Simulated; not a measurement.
# Phonons of Au(100) film of 3 layers, part 2 of 3

The plan: relax Au(100) film of 3 layers, check its phonons, and, if the lattice is stable, compute its Eliashberg function and ρ(T).

DFT PBE, scalar-relativistic, plane waves, PAW; PAW set soft_1.

So far: Set-up; Relaxation.

## 3. Relaxing tightly for phonons

Residual forces and stress shift phonon frequencies, so the cell is relaxed again, with tight thresholds and the mesh and smearing of this input.

File input.yaml:

```yaml
crystal:
  lattice:
    - [2.7964637745, 0.0, 0.0]
    - [0.0, 2.7964637745, 0.0]
    - [0.0, 0.0, 31.9599997232]
  atoms:
    - { symbol: Au, position: [0.0, 0.0, 0.1665186297] }
    - { symbol: Au, position: [0.5, 0.5, 0.2359199019] }
    - { symbol: Au, position: [0.0, 0.0, 0.3053211741] }
  periodic: [true, true, false]
kpoints:
  mp_grid: { grid: [10, 10, 1] }
hamiltonian:
  xc: pbe
  pseudopotentials: { kind: paw, paw: { folder: soft_1 } }
scf:
  occupations: { method: methfessel_paxton, width: 0.2 }
output:
  forces: true
  stress: true
  eigenvalues: true
  write_density: true
  write_potential: true
  elf: true
  volumetric_format: npy
relax:
  adjacent_minimum: "off"
  f_tol: 0.001
  max_steps: 60
  cell: { stress_2d_tol: 0.002 }
```

Run with:

```sh
$ dft run input.yaml --threads 4 --pin off --max-ram 20480MiB --backend cpu --events-out ev --progress --plain --runs-dir out
```

Numbers of over 12 decimals in the logs are rounded to 6 here.

The log of the run:

```text
[the first part of the log is left out]
  E_paw        = -29195.558429  (= ΣΔE_a)
  E_vpaw       = -1190.140272  (= ΣTr[D̂ρ^β])
  E_aug_tail   = 0.004839  (compensation charges beyond the density's cutoff)
  E_ewald      = 102137.297618
  E_smearing   = 0.000908  (= −TS)
  E_closure    = -0.000000  (closes the sum)
  Σ components = -39452.828812   (vs F -39452.828812, Δ=0.00e0)
--- Forces (eV/Å), atoms counted from 1 ---
  atom   1  Au     0.00000000     0.00000000    -0.00006122
  atom   2  Au     0.00000000     0.00000000     0.00000000
  atom   3  Au     0.00000000     0.00000000     0.00006122
  max |Σ_I F_I| component: 2.52e-29 eV/Å
--- 2D stress c σ (N/m, compression-positive) ---
        0.001210       0.000000       0.000000
        0.000000       0.001210       0.000000
        0.000000       0.000000       0.000000
  P = ½ c Tr σ = 0.0012 N/m
--- Band table (eV; the first three rows and the last of 21) ---
[...]
° read free of the cell's end (the report's vacuum.weakly_bound_levels)
--- Relaxed structure (4 steps of the walk, 3 accepted, 1 SCFs on fresh bases) ---
[...]
cell:  # Å, volume = 249.9864 Å³
    - [2.796757, 0, 0]
    - [0, 2.796757, 0]
    - [0, 0, 31.9599997232]
  atoms:
    - { symbol: Au, position: [0, 0, 0.166545] }
    - { symbol: Au, position: [0.500000, 0.500000, 0.2359199019] }
    - { symbol: Au, position: [0, 0, 0.305294] }
```

The job ended after 23 s (4 threads of Arm Neoverse V1, shared host; peak memory 0.63 GiB; 89 s of CPU time).

Little changed from the start: no atom moved by 0.005 Å and no cell edge by 0.1 %.

ELF in the ca plane at fractional y = 1.000, with atoms of Au within 0.2 Å of it. It is the smooth field of the valence electrons, not physical close to the nuclei.

Ten even steps from '0' (0.00) to '9' (0.78), each cell a mean:
```
00000000012356886421111246886532100000000000
00000000012345665321221235665432100000000000
00000000001234443222222223444321000000000000
00000000001223322222222222233221000000000000
00000000001233332222222222333321000000000000
00000000012335554322222234555432100000000000
00000000012356776421111246776532100000000000
00000000012357996531111256997542100000000000
```
Columns run along c (16.0 Å, from fractional 0.00 to 0.50 of the cell), rows up along a (2.8 Å). Atoms in or near the plane, at fractional coordinates: Au at (0.17, 0.00), Au at (0.31, 0.00).

Electrostatic potential energy in the ca plane at fractional y = 1.000, with atoms of Au within 0.2 Å of it. With pseudopotentials it is smooth inside the atoms' cores, unlike the true potential.

Ten even steps from '0' (-53 eV) to '9' (0 eV), each cell a mean:
```
99999999999851001699999961000589999999999999
99999999999973114899999984113799999999999999
99999999999997667999999998667899999999999999
99999999999999889999889999889999999999999999
99999999999998778999889998878999999999999999
99999999999985336899999986335899999999999999
99999999999962002799999972001689999999999999
99999999999840000589999961000489999999999999
```
Columns run along c (16.0 Å, from fractional 0.00 to 0.50 of the cell; values clipped at the 3rd and 97th percentile), rows up along a (2.8 Å). Atoms in or near the plane, at fractional coordinates: Au at (0.17, 0.00), Au at (0.31, 0.00).

Valence density in the ca plane at fractional y = 1.000, with atoms of Au within 0.2 Å of it. It is the smooth field of the valence electrons, not physical close to the nuclei.

Ten steps, logarithmic in the rise over the least value, from '0' (0 e/Å³) to '9' (14 e/Å³), each cell a mean:
```
00000000000258997421111247998520000000000000
00000000000136775321111235776310000000000000
00000000000123443211222123443210000000000000
00000000000012222112222112222100000000000000
00000000000012332212222122332110000000000000
00000000000135664211111124665310000000000000
00000000000247887421111247887420000000000000
00000000000258998521111248998520000000000000
```
Columns run along c (16.0 Å, from fractional 0.00 to 0.50 of the cell), rows up along a (2.8 Å). Atoms in or near the plane, at fractional coordinates: Au at (0.17, 0.00), Au at (0.31, 0.00).

## 4. Lattice stability: q 2×2×1, k 6×6×1

Couplings are defined for a stable lattice alone, so phonons come first.

File input.yaml:

```yaml
crystal:
  lattice:
    - [2.7967574348, 0.0, 0.0]
    - [0.0, 2.7967574348, 0.0]
    - [0.0, 0.0, 31.9599997232]
  atoms:
    - { symbol: Au, position: [0.0, 0.0, 0.1665454453] }
    - { symbol: Au, position: [0.5, 0.5, 0.2359199019] }
    - { symbol: Au, position: [0.0, 0.0, 0.3052943585] }
  periodic: [true, true, false]
kpoints:
  mp_grid: { grid: [6, 6, 1] }
hamiltonian:
  xc: pbe
  pseudopotentials: { kind: paw, paw: { folder: soft_1 } }
scf:
  occupations: { method: methfessel_paxton, width: 0.2 }
output:
  eigenvalues: true
phonons:
  method: dfpt
  qmesh: [2, 2, 1]
  temperatures: { t_max: 1000, t_step: 50 }
  qpath:
    path: [[0.0, 0.0, 0.0], [0.0, 0.5, 0.0], [0.5, 0.5, 0.0], [0.0, 0.0, 0.0]]
    npoints: 10
```

The log of the run:

```text
Warning: crystal.symmetry: narrowed to the stabiliser of the run's FFT grids — unitary ops 16 → 8. A phonons.method: dfpt run fills in the rows of the dynamical matrix that it does not solve by its symmetry operations, which is exact only for operations that map its FFT grids onto themselves: filled in by any other, the frequencies could depend on the order in which like atoms are typed, or, by more than the grids' own error, on where the crystal sits among the grids' points. Excluded: 8 operations. The run can therefore solve more perturbations, solve them on more k-points, or both, and cost more. [rest of the remark cut]
[...]
Crystal: 3 atoms, lattice volume = 249.986 Å³
Basis set: ecut = 420 eV, 4951 PW (Γ), exchange–correlation on 40×40×432 points (8 copies of the dense FFT grid, shifted against one another)
Bands: 35, of which v1, the nominal top of the filled ones, is band 29 counted from 1 (28 counted from 0)
Symmetry: 16 space group operations
k-points: 10 of 36 (irreducible under 8 space group operations)
[...]
SCF iter   1: F=—  HF=-39453.640422 eV  |F-HF|=—  |Δ(HF+E_count)|=         —  Δρ=3.05e-2  dr2=2.86e0  ethr=3.10e-3  ⟨swp⟩=14.6  Hψ=2577  notcnv=0
[...]
SCF iter  12: F=-39452.886095 eV  HF=-39452.886095 eV  |F-HF|=2.18e-11  |Δ(HF+E_count)|=   1.37e-9  S|Δr|=    0.00e0  Δρ=6.43e-8  dr2=8.95e-12  ethr=1.00e-12  ⟨swp⟩=23.5  Hψ=3380  notcnv=0
SCF 1 converged in 12 iterations: F = -39452.886095 eV  dr2 = 8.95e-12
[...]
phonons: the bands overlap, so this run is a metal and interpolates without the dipole-dipole term. If the crystal is really an insulator or semiconductor, its LO-TO splitting is missing
NSCF: frozen V_eff on 10 k-points
WARN: eigensolver did not converge (k=3): 1 band(s) unlocked after 2 eigensolves, warm-restarted (20 sweeps on the last) at ethr=2.59e-12 eV (storage-precision floor; scheduled 1.00e-12 eV) (lowest unlocked band 34, counted from 0; max residual 6.84e-4 eV among the unlocked bands, 6.84e-4 eV over every band; other slots of this pass that fall short are told together in one closing line; warning suppressed until the next SCF loop or pass starts)
WARN: eigensolver did not converge in 5 slots of this pass, the one above among them; of largest residual over every band (k=8): 1 band(s) unlocked (lowest unlocked band 34, counted from 0; max residual 1.67e-2 eV among the unlocked bands, 1.67e-2 eV over every band); of lowest unlocked band (k=3): band 34
[...]
DFPT response loops at q = (0, 0, 0) (fractional): preconditioner auto → none (partly filled bands, converged f_vac=0.741); β = 0.50; Broyden in place of MSR1
[...]
SCF converged after 12 iterations
Stability not checked: this state was not tested for a lower state beside it, because cold or Methfessel-Paxton smearing, or corrected tetrahedra, fill the levels in a way that the test cannot read (fill_not_monotonic; see scf.lower_state_search)
Free energy (F): -39452.886095 eV
[...]
Internal energy: -39452.878534 eV  (E = F + TS)
E sigma→0 (E₀):  -39452.884205 eV
Entropy (-TS):   -0.007561 eV (-2.520 meV/atom)
Fermi energy:    -5.123886 eV
[...]
--- Band table (eV; the first three rows and the last of 10) ---
  k-point 0: bands = [... 25 lower, -7.1675, -7.1675, -7.1651, -7.0695, -6.6481, -4.4149, -0.4195 (-0.4276°), -0.0761 (-0.1228°), ... 2 higher]
  k-point 1: bands = [... 25 lower, -7.6543, -7.5695, -7.3859, -7.1091, -5.8005, -3.0302, 0.0091 (0.0043°), 0.4846 (0.4316°), ... 2 higher]
  k-point 2: bands = [... 25 lower, -7.7348, -7.4012, -7.3097, -7.1845, -4.2879, -1.0423, -0.7550, 1.1700 (1.1698°), ... 2 higher]
  k-point 9: bands = [... 25 lower, -6.1131, -6.1129, -2.2204, -2.2204, 0.5489, 0.5489, 0.7732, 1.0294, ... 2 higher]
  ° read free of the cell's end (the report's vacuum.weakly_bound_levels)
--- Phonons (Γ-DFPT): 6 representative perturbations + reference (Σ response iterations 21) ---
  ASR residual: 1.237e-4 → 0.000e0 eV/Å²; symmetrization residual: 2.179e-5 eV/Å²
  The last average, over the group as it would stand without the narrowing to the FFT grids, took up to 1.408e-5 eV/Å² of the zone centre's force constants
  ASR residual per site (eV/Å²): 1.24e-4 8.46e-5 1.24e-4
  Γ frequencies (cm⁻¹): 0.00 0.00 0.00 19.93 19.93 51.03 51.03 60.88 116.45
--- Phonons (arbitrary-q DFPT): 3 irreducible q on the 2×2×1 mesh ---
  q = [0.0000, 0.0000, 0.0000] (star 1, of the zone-centre solve; hermiticity 6.66e-6, symmetrization 9.10e-12, taken by the last average 2.15e-6): -0.00 -0.00 -0.00 19.93 19.93 51.03 51.03 60.88 116.45
  q = [0.0000, -0.5000, 0.0000] (star 2, 9 solved perturbations on 16 of 36 k-point pairs; hermiticity 3.15e-6, symmetrization 1.40e-8, taken by the last average 8.15e-7): 22.01 24.20 47.64 57.66 60.07 67.95 131.29 142.18 152.60
  q = [-0.5000, -0.5000, 0.0000] (star 1, 6 solved perturbations in 78 linear systems a pass and spin channel, the states on 16 of 36 k-point pairs; hermiticity 1.83e-6, symmetrization 2.69e-9, taken by the last average 9.12e-7): 50.15 58.71 66.21 122.79 122.79 124.00 124.00 147.22 147.22
  sum rule: each row above includes the acoustic sum rule's correction from the zone centre's row sums; it moved no ω² by more than (0.41 cm⁻¹)²
  mesh force constants: q→R imaginary residual 9.48e-18; ASR residual 1.237e-4 → 0.000e0 eV/Å²; symmetrization residual 7.105e-15 eV/Å²
  interpolated dispersion: 31 rows × 9 modes
  density of states and harmonic sums: on the 22×22×1 q-mesh, interpolated from the force constants of a 2×2×1 supercell (no non-analytic term)
  largest difference from the sums on the solved wave vectors: F 6.24e-2 eV, S 1.15e-4 and C_V 5.27e-5 eV/K
  zero-point energy: 0.045324 eV/cell   skipped modes (ω ≤ 0): 14, of them read as no rigid motion or as one in doubt: 11 (1.322e-1 modes/cell left out, lowest -18.94 cm⁻¹)   left out of the sums: 1.54e-2 of the cell's modes: C_V's classical limit lies that fraction below 3 k_B per atom; for a crystal, a wire or a layer, F and S can be off by more, and a phonons.interpolated_qmesh denser along its periods is the remedy for the sampling
```

The job ended after 95 s (4 threads; peak memory 0.96 GiB).

Numbers from this step:

```
share of imaginary modes in the plain interpolation between solved wavevectors : 0.0161
highest frequency, solved or plainly interpolated                              : 152.6 cm⁻¹
```

Solved on the 2×2×1 mesh alone; all other wavevectors are interpolated. Phonon branches along the path, in cm⁻¹:

```
  point  branch 1  branch 2  branch 3  branch 4  branch 5  branch 6  branch 7  branch 8  branch 9
      Γ         0         0         0        20        20        51        51        61       116
halfway        16        22        23        49        53        86        94       115       115
      X        22        24        48        58        60        68       131       142       153
halfway        54        63        63        89        92       102       133       134       148
      M        50        59        66       123       123       124       124       147       147
halfway        34        50        78        88        93        94       108       112       114
      Γ         0         0         0        20        20        51        51        61       116
```

The phonon branches as a text plot (rows in cm⁻¹):

```
    149 |            ************************
    142 |           *  ********     ***      ***
    135 |            **  ***********            **
    128 |         *******         *******         **
    121 |         ***               **************
    113 |*********                ****          *******  ********
    106 |         **              **              *******
     99 |      *                 ***              **   **
     92 |       **             ***                  ***  **
     85 |    ** *****                               ***  **
     78 |      *     **       ***                 *******  ***
     71 |  **          *****                 *****     **  ***
     63 |**  **          ********************            **   ***
     56 |  **   ******************    **********         **   **
     49 |*******************      ***********************  ******
     42 |           *       **                    **     *****
     35 | ***     **                                ***    *****
     28 |                 **                                  **
     21 |*****************                             **     ***
     14 |    *****
      6 | ***
     -1 |*                                                      *
     -8 |    **                                          **
    -15 | ***                                              *****
         Γ               X               M                      Γ
```

The modes, Au has structure finer than the step of the table below, so its rows give means over 10 cm⁻¹, whole bins alone (the curve runs from -28.8 to 167 cm⁻¹). Peaks (cm⁻¹: height): 29.0: 0.0491, 51.2: 0.162, 74.6: 0.102, 86.9: 0.0853, 99.2: 0.0592, 112.7: 0.0920, 122.5: 0.0874.

Phonopy on the run's constants, 21x21x1 mesh, Gaussian sigma 2.0 cm⁻¹. Modes, Au against wavenumber; means over each step:

```
wavenumber (cm⁻¹)  modes, Au (1/cm⁻¹/cell)
              -20                  0.00580
              -10                  0.00634
                0                  0.00402
               10                  0.00667
               20                   0.0321
               30                   0.0399
               40                   0.0446
               50                    0.130
               60                    0.102
               70                   0.0743
               80                   0.0589
               90                   0.0533
              100                   0.0411
              110                   0.0720
              120                   0.0779
              130                   0.0702
              140                   0.0513
              150                   0.0286
              160                   3.6e-4
```

No LO-TO term; unit eigenvectors of the mass-weighted matrix. Modes at Γ:

```
mode  frequency (cm⁻¹)  symmetry
   1               0.0   unnamed
   2               0.0   unnamed
   3               0.0   unnamed
   4              19.9        Eg
   5              19.9        Eg
   6              51.0        Eu
   7              51.0        Eu
   8              60.9       A1g
   9             116.4       A2u
```

Displacements in mode 5 (19.9 cm⁻¹), the largest set to 1:
```
Au1  1.00 -0.25  0.00
Au2  0.00  0.00  0.00
Au3 -1.00  0.25  0.00
```

Displacements in mode 9 (116.4 cm⁻¹), the largest set to 1:
```
Au1  0.00  0.00 -0.50
Au2  0.00  0.00  1.00
Au3  0.00  0.00 -0.50
```

Among the solved wavevectors the lowest mode, translations apart, is 19.9 cm⁻¹, so these are real on this k mesh.

(Part 2 of 3 ends here.)

[Logs are printed without paths, hosts, clocks, repeated set-up lines and the standing remarks that a program may print on its own settings, such as how far it seeks lower states.]

[Hosts, paths, dates, database ids (printed as entryN), source tags and the programs' standing remarks are cut or masked in the printed files.]
